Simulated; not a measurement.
Entries from a set of simulations; values are calculated unless marked as measured.

```cif
data_ti2h2co2
_symmetry_space_group_name_H-M 'P 1'
_symmetry_Int_Tables_number 1
_cell_length_a 3.0386
_cell_length_b 3.0386
_cell_length_c 24.7821
_cell_angle_alpha 90.000
_cell_angle_beta 90.000
_cell_angle_gamma 120.000
_cell_volume 198.17
loop_
_atom_site_label
_atom_site_type_symbol
_atom_site_fract_x
_atom_site_fract_y
_atom_site_fract_z
_atom_site_occupancy
H1 H 0.33333 0.66667 0.36317 1
O2 O 0.33333 0.66667 0.40240 1
Ti3 Ti 0.66667 0.33333 0.45354 1
C4 C 0.00000 0.00000 0.50000 1
Ti5 Ti 0.33333 0.66667 0.54646 1
O6 O 0.66667 0.33333 0.59760 1
H7 H 0.66667 0.33333 0.63683 1
_calc_subject 'Ti2C(OH)2 MXene monolayer in a perpendicular field'
_calc_method 'plane-wave DFT, PBE-D3(BJ), built-in PAW (set soft_1); PAW set soft_1 (and 11 further levels or steps)'
_calc_program 'unnamed code'
_calc_settings_of_one_run 'cutoff 420 eV, 18×18×1 k-mesh, smearing width 0.05 eV, 1 layers, stack Ti2C(OH)2 MXene monolayer, PAW set soft 1'
_calc_cost '19 runs, 9.8 min in all on 4 threads of Arm Neoverse V1, shared host (the runs of this entry)'
_calc_notes 'The program’s warnings: vacuum below Fermi and xc potential rough in thin density. Across the functionals the thickness runs from 12.47 to 14.25 Å; those runs use a coarser k-mesh, so they are to be compared with each other. There is no gap over 0.03 eV, with or without the field. The main runs have no spin polarisation; a magnetic state could lie lower and would change these results. The MXene’s terminations sit over the metal atoms of its far layer; the site over carbon or nitrogen, which some compounds prefer, was not run.'
_calc_gap_without_field 'none'
_calc_work_function_upper_face '1.97 eV'
_calc_equivalent_conductor_thickness_atoms_held '13.2 Å'
_calc_equivalent_conductor_thickness_atoms_relaxed '13.3 Å'
_calc_equivalent_conductor_thickness_lda '12.5 Å'
_calc_equivalent_conductor_thickness_pbe '13.2 Å'
_calc_equivalent_conductor_thickness_r2scan '14.2 Å'
_calc_equivalent_conductor_thickness_hse06 '13.9 Å'
```

[Logs are printed without paths, hosts, clocks, repeated set-up lines and the standing remarks that a program may print on its own settings, such as how far it seeks lower states.]

[Hosts, paths, dates, database ids (printed as entryN), source tags and the programs' standing remarks are cut or masked in the printed files.]

[Maps of the electrostatic potential energy from the program leave out the sawtooth potential of an applied field or a dipole correction, so their vacuum need not be flat; planar profiles and work functions include it.]
